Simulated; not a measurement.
Computed results, one entry a study.

```json
{"subject": "NaI (model cell, started as zinc blende): phonons and vibrational spectra", "lattice_ang": [[0.0, 3.5293, 3.5293], [3.5293, 0.0, 3.5293], [3.5293, 3.5293, 0.0]], "atoms": [["Na", 0.0, 0.0, 0.0], ["I", 0.25, 0.25, 0.25]], "method": "DFT PBEsol, scalar-relativistic, plane waves, PAW", "program": "unnamed code", "settings_of_one_run": "cutoff 420 eV, 6×6×6 k-mesh, 2×2×2 q-mesh, fixed occupations", "cost": "3 runs, 2.6 min in all on 4 threads of Intel Xeon 6975P-C (Granite Rapids), shared host (the runs of this entry)", "notes": "The structure was built from a prototype and need not be the compound’s stable phase. The program’s warnings: phonon interpolation lacks quadrupole term. The program warns that the interpolation holds no quadrupole term, so branches close to Γ can be off in this crystal. Spin-orbit coupling is left out, which can matter for the heavy elements here. The starting cell was built on a prototype and not taken from a measurement, so the phase need not exist. With the macroscopic field of the longitudinal modes the top of the zone-centre spectrum lies at 177 cm⁻¹, against 140 cm⁻¹ without it. Averaged over orientations, the strongest Raman line at 532 nm and 300 K is at 140 cm⁻¹, among the modes without the field; their longitudinal partners can be Raman active too. These are harmonic frequencies at zero temperature: anharmonic shifts, linewidths and thermal expansion are left out.", "results": {"space_group_after_relaxation_within_0p01_a": "F-43m", "volume_per_atom": "44.0 Å³", "gap_on_the_k_mesh": "3.75 eV", "highest_optical_mode_at_the_zone_centre_no_lo_to_term": "140 cm⁻¹", "top_of_the_zone_centre_spectrum_with_the_field": "177 cm⁻¹", "lowest_optical_zone_centre_mode": "140 cm⁻¹", "mean_high_frequency_dielectric_constant": "2.66", "mean_static_dielectric_constant": "4.22", "largest_born_charge_third_of_the_trace": "1.03 e", "lowest_mode_on_the_q_mesh_acoustic_modes_at_gamma_apart": "14.9 cm⁻¹", "highest_frequency_on_the_path_or_at_a_solved_wavevector": "177 cm⁻¹", "zero_point_energy_per_atom": "17.1 meV", "heat_capacity_at_300_k": "24.4 J/(mol atoms K)", "vibrational_entropy_at_300_k": "53.2 J/(mol atoms K)", "debye_temperature_second_moment": "201 K", "imaginary_modes_on_the_2x2x2_q_mesh": "none"}}
```

[Logs are printed without paths, hosts, clocks, repeated set-up lines and the standing remarks that a program may print on its own settings, such as how far it seeks lower states.]

[Hosts, paths, dates, database ids (printed as entryN), source tags and the programs' standing remarks are cut or masked in the printed files.]
